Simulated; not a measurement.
# Stack of Mo2CS2 MXene under TiGe2N4, upper layer turned by 180° in a perpendicular field, part 2 of 3

Wanted: the out-of-plane response of the stack of Mo2CS2 MXene under TiGe2N4, upper layer turned by 180°. A positive field points along +c.

Plane-wave DFT, PBE-D3(BJ), built-in PAW (the session's first sound run).

So far. Step 2 (Relaxing the slab): The lattice constant a goes from 3.022 to 3.060 Å.

## (3) Atoms held, field 0, start network

A sawtooth potential applies the field, turning back in the middle of the vacuum. With the dipole correction the typed value is the field outside the slab. The induced dipole is small, so the SCF threshold is tight.

The cell differs from the one that the last finished run ended in (c 63.386 → 34.011 Å).

input.yaml

```yaml
crystal:
  lattice:
    - [3.0595096976, 0.0, 0.0]
    - [-1.5297548488, 2.6496131213, 0.0]
    - [0.0, 0.0, 34.0112844175]
  atoms:
    - { symbol: S, position: [0.3333333333, 0.6666666667, 0.264618057] }
    - { symbol: Mo, position: [0.6666666667, 0.3333333333, 0.3133986486] }
    - { symbol: C, position: [0.0, 0.0, 0.3499550049] }
    - { symbol: Mo, position: [0.3333333333, 0.6666666667, 0.3865554157] }
    - { symbol: S, position: [0.6666666667, 0.3333333333, 0.4351466472] }
    - { symbol: "N", position: [0.3333333333, 0.6666666667, 0.5216899181] }
    - { symbol: Ge, position: [0.0, 0.0, 0.5400161371] }
    - { symbol: "N", position: [0.0, 0.0, 0.5949349512] }
    - { symbol: Ti, position: [0.3333333333, 0.6666666667, 0.6286996802] }
    - { symbol: "N", position: [0.0, 0.0, 0.6621695693] }
    - { symbol: Ge, position: [0.0, 0.0, 0.7173667795] }
    - { symbol: "N", position: [0.3333333333, 0.6666666667, 0.735381943] }
kpoints:
  mp_grid: { grid: [18, 18, 1] }
  band_path:
    path: [[0, 0, 0], [0.5, 0, 0], [0.33333333, 0.33333333, 0], [0, 0, 0]]
    npoints: 16
hamiltonian:
  xc: pbe
  dispersion: d3bj
scf:
  occupations: { method: fermi_dirac, width: 0.02585 }
  convergence: { dr2_threshold: 1.0e-10 }
efield:
  axis: 3
  dipole_correction: true
  ramp_position: 0.97
  ramp_width: 0.06
  amplitude: 0
output:
  dos: { projected: true, e_range: [-6, 5] }
  bader: true
  write_potential: true
  write_density: true
  volumetric_format: npy
  elf: true
```

Run with:

```sh
$ dft run input.yaml --threads 4 --pin off --max-ram 12288MiB --backend cpu --events-out ev --progress --plain --runs-dir out
```

Numbers of over 12 decimals in the logs are rounded to 6 here.

Log:

```text
[...]
Crystal: 12 atoms, lattice volume = 275.713 Å³
Basis set: ecut = 420 eV, 5333 PW (Γ)
Bands: 64, of which v1, the nominal top of the filled ones, is band 52 counted from 1 (51 counted from 0)
Symmetry: 6 space group operations
[...]
k-points: 37 of 324 (time reversal used)
[...]
SCF iter   1: F=—  HF=-24600.507499 eV  |F-HF|=—  |Δ(HF+E_count)|=         —  Δρ=4.44e-3  dr2=2.85e-1  ethr=1.77e-3  p=-0.013 e·Å  D=-8.84e-3 V/Å  ΔV_dip=0.30 eV  dr2_dipole=8.11e-2  V_vac-E_F(+/−)=5.56/5.25 eV  ⟨swp⟩=8.1  Hψ=10298  notcnv=0  defer=26
efield: sawtooth ramp at fractional position 0.9700 (set: `efield.ramp_position`, or a place that a band, a saddle search or an elastic batch's reference lends), width 0.0600; the density the first Hamiltonian is built on has a dipole p = -0.013 e·Å; the dipole correction subtracts the counter field D = -8.84e-3 V/Å, which shifts the + side's vacuum level by +0.30 eV against the − side's; the planar-averaged density in the ramp window peaks in size at 2.7e-5 e/Å³
[...]
SCF iter   2: F=—  HF=-24608.914105 eV  |F-HF|=—  |Δ(HF+E_count)|=    8.41e0  Δρ=1.18e-1  dr2=8.17e2  ethr=2.74e-4  p=0.135 e·Å  D=8.89e-2 V/Å  ΔV_dip=-3.02 eV  dr2_dipole=4.00e2  V_vac-E_F(+/−)=3.80/6.82 eV  ⟨swp⟩=4.9  Hψ=6013  notcnv=0  defer=155  recentre
[...]
SCF iter  17: F=-24600.490506 eV  HF=-24600.490506 eV  |F-HF|=1.89e-10  |Δ(HF+E_count)|=  3.57e-10  Δρ=1.33e-7  dr2=5.74e-11  ethr=1.00e-12  p=-0.022 e·Å  D=-1.44e-2 V/Å  ΔV_dip=0.49 eV  dr2_dipole=1.69e-12  V_vac-E_F(+/−)=5.58/5.09 eV  ⟨swp⟩=11.8  Hψ=8908  notcnv=0
SCF 1 converged in 17 iterations: F = -24600.490506 eV  dr2 = 5.74e-11
[...]
NSCF: frozen V_eff on 49 k-points
efield: sawtooth ramp at fractional position 0.9700 (kept from the solve that this one continues, or follows in the run), width 0.0600; the density the first Hamiltonian is built on has a dipole p = -0.022 e·Å; the dipole correction subtracts the counter field D = -1.44e-2 V/Å, which shifts the + side's vacuum level by +0.49 eV against the − side's; the planar-averaged density in the ramp window peaks in size at 1.9e-5 e/Å³
[...]
SCF converged after 17 iterations
Free energy (F): -24600.490506 eV
[...]
Internal energy: -24600.483735 eV  (E = F + TS)
E sigma→0 (E₀):  -24600.487120 eV
Entropy (-TS):   -0.006771 eV (-0.564 meV/atom)
Fermi energy:    4.599351 eV
Dipole field:    D = -0.014421 V/Å  (p = -0.021973 e·Å, saw-weighted, corrected)
Work function:   Φ+ = 5.5819 eV   Φ− = 5.0914 eV
Levels:          The Fermi level and band energies are counted from a zero that moves with the ramp; work functions are not
[...]
--- Band table (eV; the first three rows and the last of 37) ---
  k-point 0: bands = [... 48 lower, 3.1285, 3.1285, 3.3853, 4.5704, 4.5704, 4.7784, 4.7784, 5.1668, ... 8 higher]
  k-point 1: bands = [... 48 lower, 2.9678, 2.9727, 3.4369, 4.4893, 4.5199, 4.8251, 4.9723, 5.2985, ... 8 higher]
  k-point 2: bands = [... 48 lower, 2.6963, 2.8570, 3.4511, 4.2744, 4.3926, 4.9619, 5.3950, 5.4348, ... 8 higher]
  k-point 36: bands = [... 48 lower, 2.4774, 3.0571, 4.3339, 4.9921, 5.1163, 5.1169, 5.7645, 5.8643, ... 8 higher]
--- Bader charges: 12 sites ---
  site symbol  charge [e]  shift [e]
     0      S     -0.6073     0.0008
     1     Mo      1.3433     0.0012
     2      C     -1.4712     0.0007
     3     Mo      1.3439     0.0012
     4      S     -0.5926     0.0008
     5      N     -1.4718     0.0150
     6     Ge      1.9648     0.0201
     7      N     -1.4928     0.0053
     8     Ti      1.9755     0.0005
     9      N     -1.4915     0.0051
    10     Ge      1.9709     0.0201
    11      N     -1.4712     0.0152
  estimated error of the sums over rays = 6.9e-4 e
```

Elapsed: 65 s, on 4 threads of Intel Xeon Platinum 8375C at 2.90GHz (Ice Lake), shared host; peak memory 1.3 GiB.

Reading the cycles: dr2 is the Hartree energy of the density residual (eV), the measure of convergence; HF is the Harris–Foulkes estimate of the energy, which meets the free energy F at convergence.

Numbers from this step:

```
energy at zero smearing        : -24600.4871 eV
work function, upper face      : 5.582 eV
work function, lower face      : 5.091 eV
dipole along the normal        : -0.02197 e·Å
step between the vacuum levels : 0.4905 eV
```

Running mean over a fixed 2.7 Å (it still follows the layers) of the planar mean; the ramp of the sawtooth is left out. The electron's electrostatic potential energy less the Fermi level by z:

```csv
z (Å),electron's electrostatic potential energy less the Fermi level (eV)
4,5.09
5,5.09
6,5.05
7,4.24
8,-0.476
9,-5.84
10,-12.5
11,-13.1
12,-14.4
13,-12.9
14,-12.0
15,-4.37
16,-0.336
17,-3.14
18,-7.45
19,-8.06
20,-6.21
21,-8.54
22,-7.79
23,-6.20
24,-8.18
25,-6.73
26,-0.660
27,5.11
28,5.56
29,5.58
30,5.58
```

The density of states has structure finer than the step of the table below, so its rows give means over 0.25 eV, whole bins alone (the curve runs from -6 to 1.99 eV). Peaks (eV: height): -5.560: 12.6, -5.060: 14.9, -4.700: 15.5, -3.110: 11.3, -2.880: 15.6, -2.170: 14.8, 0.090: 17.6.

The density of states by energy, zero at the Fermi level; means over each step:

energy (eV), density of states (states/eV a cell) and a bar from the least value:
```
    -5.75        5.3 #############
    -5.50        9.4 #########################
    -5.25        8.4 ######################
    -5.00        9.4 #########################
    -4.75        9.7 ##########################
    -4.50        9.1 ########################
    -4.25        5.6 ##############
    -4.00        5.3 #############
    -3.75        5.9 ##############
    -3.50        6.1 ###############
    -3.25        6.7 #################
    -3.00        9.6 ##########################
    -2.75       11.0 ##############################
    -2.50        7.6 ####################
    -2.25        9.3 #########################
    -2.00        4.7 ###########
    -1.75        5.6 ##############
    -1.50        4.1 #########
    -1.25        3.0 ######
    -1.00        1.1 
    -0.75        1.5 #
    -0.50        2.0 ###
    -0.25        3.6 ########
     0.00        4.7 ###########
     0.25        6.1 ###############
     0.50        3.8 ########
     0.75        3.6 ########
     1.00        2.6 ####
     1.25        4.7 ###########
     1.50        7.4 ###################
     1.75        5.6 ##############
```

Projected DOS per atom over height of the atomic layer and energy from the Fermi level. Layers: S Mo C Mo S N Ge N Ti N Ge N from below.

Ten even steps from '_' (0.00 states/eV) to '@' (2.57 states/eV), each cell a mean:
```
..##__##..______--______
--@@::@@--______________
..--__--..______________
..--..--________::______
..==..==..______++______
__--__--________@@______
..--__--..______________
__..__::________________
__..__....______________
::......::..__..__..__..
..::__::..::__::..--__==
....__....==__**::++__--
::::__..::--__++::++__--
++--__--==--__++--++__--
==::__::==..__::..::__..
--..__..--::__::::::__::
::..__::::::__......__::
--::..::::::__::..::__::
::--::--::==..==::==..==
::++##++::::..::..::..::
--==++====::..::..::....
..::--::........__......
```
Columns: height of the atomic layer (Å) from 9 to 25.0 (not evenly spaced); rows upwards: energy from the Fermi level (eV) from -5.96 to 1.96.

The electronic bands at the labelled points (eV, zero at the Fermi level):

```csv
point,band 49,band 50,band 51,band 52,band 53,band 54,band 55,band 56
Γ,-1.47,-1.47,-1.21,-0.03,-0.03,0.18,0.18,0.57
halfway,-2.23,-1.87,-1.52,-0.40,-0.20,0.36,0.65,1.31
M,-2.20,-2.00,-1.38,-0.27,0.08,1.25,1.60,1.89
halfway,-2.17,-1.83,-1.25,0.17,0.52,0.80,1.50,1.67
K,-2.12,-1.54,-0.27,0.39,0.52,0.52,1.17,1.26
halfway,-2.19,-1.65,-1.18,-1.10,0.21,0.29,1.22,1.24
Γ,-1.47,-1.47,-1.21,-0.03,-0.03,0.18,0.18,0.57
```

ELF in the ca plane at fractional y = 0.667, with atoms of S and Mo and N and Ti within 0.2 Å of it. It is the smooth field of the valence electrons, not physical close to the nuclei.

Ten even steps from '0' (0.00) to '9' (0.89), each cell a mean:
```
32257888720012332235786214776422332210000000
32357888730012232235786215886422322100000000
23236776410256653223663112564223456542100000
77633443101688886211213664121014788987410000
75752210003996477300005436200015854998631000
75762110003995377300005326200026843998631000
78742432101798886201114665111014888997420000
33235776410357654223552112454223567653100000
```
Columns run along c (16.0 Å, from fractional 0.38 to 0.85 of the cell), rows up along a (3.1 Å). Atoms in or near the plane, at fractional coordinates: Mo at (0.39, 0.33), N at (0.52, 0.33), Ti at (0.63, 0.33), N at (0.74, 0.33).

Valence density in the ca plane at fractional y = 0.667, with atoms of S and Mo and N and Ti within 0.2 Å of it. It is the smooth field of the valence electrons, not physical close to the nuclei.

Values in e/Å³, 5 rows by 16 columns, each cell a mean:
```
0.1 0.3 0.8 0.6 0.4 0.3 0.6 0.2 0.0 0.3 0.4 0.3 0.4 0.3 0.4 0.3
0.3 0.5 0.6 0.5 0.6 0.6 0.5 0.2 0.1 0.5 0.4 0.2 0.4 0.5 0.3 0.2
0.8 0.9 0.3 0.3 2.7 3.2 0.3 0.1 0.2 2.1 0.7 0.1 1.6 4.3 0.2 0.2
0.8 0.8 0.3 0.2 3.5 4.1 0.3 0.1 0.3 2.8 0.8 0.1 2.3 6.1 0.2 0.2
0.6 0.6 0.4 0.4 1.1 1.2 0.4 0.1 0.1 0.8 0.4 0.2 0.6 1.1 0.3 0.2
```
Columns run along c (16.0 Å, from fractional 0.24 to 0.71 of the cell), rows up along a (3.1 Å). Atoms in or near the plane, at fractional coordinates: S at (0.26, 0.33), Mo at (0.39, 0.33), N at (0.52, 0.33), Ti at (0.63, 0.33).

Electrostatic potential energy in the ca plane at fractional y = 0.667, with atoms of S and Mo and N and Ti within 0.2 Å of it. With pseudopotentials it is smooth inside the atoms' cores, unlike the true potential.

Values in eV, 5 rows by 16 columns, each cell a mean:
```
-12  -6   2   2  -1   1   9   4  -9   2   5   3   5   4  -9   2
 -6  -2  -1  -9   0   3   9   5  -4   4   4  -5   3   5  -3   2
  2   4 -20 -50  -3   8   9 -16 -14   6  -2 -30  -9   6  -6 -24
  2   5 -26 -55  -5   8   9 -25 -21   7  -5 -34 -12   6 -10 -37
 -1   1  -6 -24   1   6   9   2  -3   5   3 -15   0   6  -1  -1
```
Columns run along c (16.0 Å, from fractional 0.30 to 0.77 of the cell; values clipped at the 3rd and 97th percentile), rows up along a (3.1 Å). Atoms in or near the plane, at fractional coordinates: Mo at (0.39, 0.33), N at (0.52, 0.33), Ti at (0.63, 0.33), N at (0.74, 0.33).

The work function of the upper face is 5.58 eV.

## (4) Atoms held, field 0.1 V/Å

input.yaml: that of step 3 with these lines changed.

```diff
@@ -32,8 +32,6 @@
   dipole_correction: true
-  ramp_position: 0.97
-  ramp_width: 0.06
-  amplitude: 0
+  ramp_position: 0.9533
+  ramp_width: 0.0835
+  amplitude: 0.1
 output:
-  dos: { projected: true, e_range: [-6, 5] }
-  bader: true
   write_potential: true
@@ -41,2 +39 @@
   volumetric_format: npy
-  elf: true
```

Log:

```text
[...]
Crystal: 12 atoms, lattice volume = 275.713 Å³
Basis set: ecut = 420 eV, 5333 PW (Γ)
Bands: 64, of which v1, the nominal top of the filled ones, is band 52 counted from 1 (51 counted from 0)
Symmetry: 6 space group operations
[...]
k-points: 37 of 324 (time reversal used)
[...]
k-point 0: bands = [... 48 lower, 3.1207, 3.1207, 3.3930, 4.5623, 4.5623, 4.7692, 4.7692, 5.1748, ... 8 higher]
  k-point 1: bands = [... 48 lower, 2.9602, 2.9648, 3.4446, 4.4808, 4.5115, 4.8164, 4.9634, 5.3050, ... 8 higher]
  k-point 2: bands = [... 48 lower, 2.6884, 2.8511, 3.4587, 4.2654, 4.3842, 4.9534, 5.3863, 5.4373, ... 8 higher]
  k-point 36: bands = [... 48 lower, 2.4903, 3.0702, 4.3246, 4.9901, 5.1072, 5.1088, 5.7543, 5.8561, ... 8 higher]
[key lines of the parts left out:]
SCF converged after 23 iterations
Free energy (F): -24600.492229 eV
Fermi energy:    4.593425 eV
Dipole field:    D = 0.037048 V/Å  (p = 0.056450 e·Å, saw-weighted, corrected)
```

Wall time 48 s (4 threads); peak memory 1.2 GiB; 3.1 min of CPU time.

The dipole is 0.0564 e·Å, 0.0784 e·Å from its value without field.

## (5) Single point, field -0.1 V/Å

input.yaml: that of step 4 with these lines changed.

```diff
@@ -34,3 +34,3 @@
   ramp_width: 0.0835
-  amplitude: 0.1
+  amplitude: -0.1
 output:
```

Log:

```text
[...]
Crystal: 12 atoms, lattice volume = 275.713 Å³
Basis set: ecut = 420 eV, 5333 PW (Γ)
Bands: 64, of which v1, the nominal top of the filled ones, is band 52 counted from 1 (51 counted from 0)
Symmetry: 6 space group operations
[...]
k-points: 37 of 324 (time reversal used)
[...]
k-point 0: bands = [... 48 lower, 3.1402, 3.1402, 3.3824, 4.5826, 4.5826, 4.7916, 4.7916, 5.1633, ... 8 higher]
  k-point 1: bands = [... 48 lower, 2.9796, 2.9845, 3.4340, 4.5019, 4.5323, 4.8379, 4.9852, 5.2966, ... 8 higher]
  k-point 2: bands = [... 48 lower, 2.7083, 2.8672, 3.4483, 4.2873, 4.4050, 4.9746, 5.4077, 5.4370, ... 8 higher]
  k-point 36: bands = [... 48 lower, 2.4686, 3.0495, 4.3473, 4.9990, 5.1278, 5.1306, 5.7787, 5.8766, ... 8 higher]
[key lines of the parts left out:]
SCF converged after 20 iterations
Free energy (F): -24600.496625 eV
Fermi energy:    4.609307 eV
Dipole field:    D = -0.065911 V/Å  (p = -0.100427 e·Å, saw-weighted, corrected)
```

It took 35 s on 4 threads; peak memory 1.2 GiB; 2.3 min of CPU time.

The dipole is -0.100 e·Å, -0.0785 e·Å from its value without field.

## (6) Atoms held, field 0.2 V/Å

input.yaml: that of step 5 with these lines changed.

```diff
@@ -34,3 +34,3 @@
   ramp_width: 0.0835
-  amplitude: -0.1
+  amplitude: 0.2
 output:
```

Log:

```text
[...]
Crystal: 12 atoms, lattice volume = 275.713 Å³
Basis set: ecut = 420 eV, 5333 PW (Γ)
Bands: 64, of which v1, the nominal top of the filled ones, is band 52 counted from 1 (51 counted from 0)
Symmetry: 6 space group operations
[...]
k-points: 37 of 324 (time reversal used)
[...]
k-point 0: bands = [... 48 lower, 3.1095, 3.1095, 3.3983, 4.5507, 4.5507, 4.7566, 4.7566, 5.1802, ... 8 higher]
  k-point 1: bands = [... 48 lower, 2.9492, 2.9536, 3.4499, 4.4688, 4.4997, 4.8042, 4.9511, 5.3089, ... 8 higher]
  k-point 2: bands = [... 48 lower, 2.6770, 2.8421, 3.4639, 4.2531, 4.3723, 4.9414, 5.3742, 5.4373, ... 8 higher]
  k-point 36: bands = [... 48 lower, 2.5001, 3.0818, 4.3119, 4.9857, 5.0941, 5.0979, 5.7407, 5.8445, ... 8 higher]
[key lines of the parts left out:]
SCF converged after 23 iterations
Free energy (F): -24600.501795 eV
Fermi energy:    4.584065 eV
Dipole field:    D = 0.088505 V/Å  (p = 0.134854 e·Å, saw-weighted, corrected)
```

Wall time 34 s (4 threads); peak memory 1.2 GiB; 2.2 min of CPU time.

The dipole is 0.135 e·Å, 0.157 e·Å from its value without field.

## (7) Atoms held, field -0.2 V/Å

input.yaml: that of step 6 with these lines changed.

```diff
@@ -34,3 +34,3 @@
   ramp_width: 0.0835
-  amplitude: 0.2
+  amplitude: -0.2
 output:
```

Log:

```text
[...]
Crystal: 12 atoms, lattice volume = 275.713 Å³
Basis set: ecut = 420 eV, 5333 PW (Γ)
Bands: 64, of which v1, the nominal top of the filled ones, is band 52 counted from 1 (51 counted from 0)
Symmetry: 6 space group operations
[...]
k-points: 37 of 324 (time reversal used)
[...]
k-point 0: bands = [... 48 lower, 3.1488, 3.1488, 3.3770, 4.5916, 4.5916, 4.8017, 4.8017, 5.1570, ... 8 higher]
  k-point 1: bands = [... 48 lower, 2.9883, 2.9932, 3.4286, 4.5113, 4.5416, 4.8475, 4.9949, 5.2918, ... 8 higher]
  k-point 2: bands = [... 48 lower, 2.7172, 2.8744, 3.4430, 4.2971, 4.4143, 4.9840, 5.4173, 5.4365, ... 8 higher]
  k-point 36: bands = [... 48 lower, 2.4565, 3.0401, 4.3575, 5.0033, 5.1361, 5.1412, 5.7898, 5.8857, ... 8 higher]
[key lines of the parts left out:]
SCF converged after 22 iterations
Free energy (F): -24600.510590 eV
Fermi energy:    4.616111 eV
Dipole field:    D = -0.117402 V/Å  (p = -0.178884 e·Å, saw-weighted, corrected)
```

The job ended after 34 s (4 threads; peak memory 1.2 GiB).

The dipole is -0.179 e·Å, -0.157 e·Å from its value without field.

## (8) Single point, field 0.35 V/Å

input.yaml: that of step 7 with these lines changed.

```diff
@@ -32,6 +32,8 @@
   dipole_correction: true
-  ramp_position: 0.9533
-  ramp_width: 0.0835
-  amplitude: -0.2
+  ramp_position: 0.936
+  ramp_width: 0.1179
+  amplitude: 0.35
 output:
+  dos: { projected: true, e_range: [-6, 5] }
+  bader: true
   write_potential: true
@@ -39 +41,2 @@
   volumetric_format: npy
+  elf: true
```

Log:

```text
[...]
Crystal: 12 atoms, lattice volume = 275.713 Å³
Basis set: ecut = 420 eV, 5333 PW (Γ)
Bands: 64, of which v1, the nominal top of the filled ones, is band 52 counted from 1 (51 counted from 0)
Symmetry: 6 space group operations
[...]
k-points: 37 of 324 (time reversal used)
[...]
0      S     -0.6223     0.0008
     1     Mo      1.3424     0.0012
     2      C     -1.4710     0.0007
     3     Mo      1.3438     0.0012
     4      S     -0.5918     0.0008
     5      N     -1.4724     0.0150
     6     Ge      1.9646     0.0201
     7      N     -1.4925     0.0053
     8     Ti      1.9774     0.0005
     9      N     -1.4900     0.0051
    10     Ge      1.9722     0.0201
    11      N     -1.4603     0.0153
  estimated error of the sums over rays = 6.4e-4 e
[key lines of the parts left out:]
SCF converged after 22 iterations
Free energy (F): -24600.530837 eV
Fermi energy:    4.567962 eV
Dipole field:    D = 0.165618 V/Å  (p = 0.252351 e·Å, saw-weighted, corrected)
```

The job ended after 65 s (4 threads; peak memory 1.3 GiB; 4.3 min of CPU time).

The dipole is 0.252 e·Å, 0.274 e·Å from its value without field.

(Part 2 of 3 ends here.)

[Logs are printed without paths, hosts, clocks, repeated set-up lines and the standing remarks that a program may print on its own settings, such as how far it seeks lower states.]

[Hosts, paths, dates, database ids (printed as entryN), source tags and the programs' standing remarks are cut or masked in the printed files.]

[Maps of the electrostatic potential energy from the program leave out the sawtooth potential of an applied field or a dipole correction, so their vacuum need not be flat; planar profiles and work functions include it.]

[The density of states shown here was stored with 400 of the rows of the run's finer table, so its peaks can read low, often by over a quarter, or be missed, and its means over a window can be off by a tenth or more.]
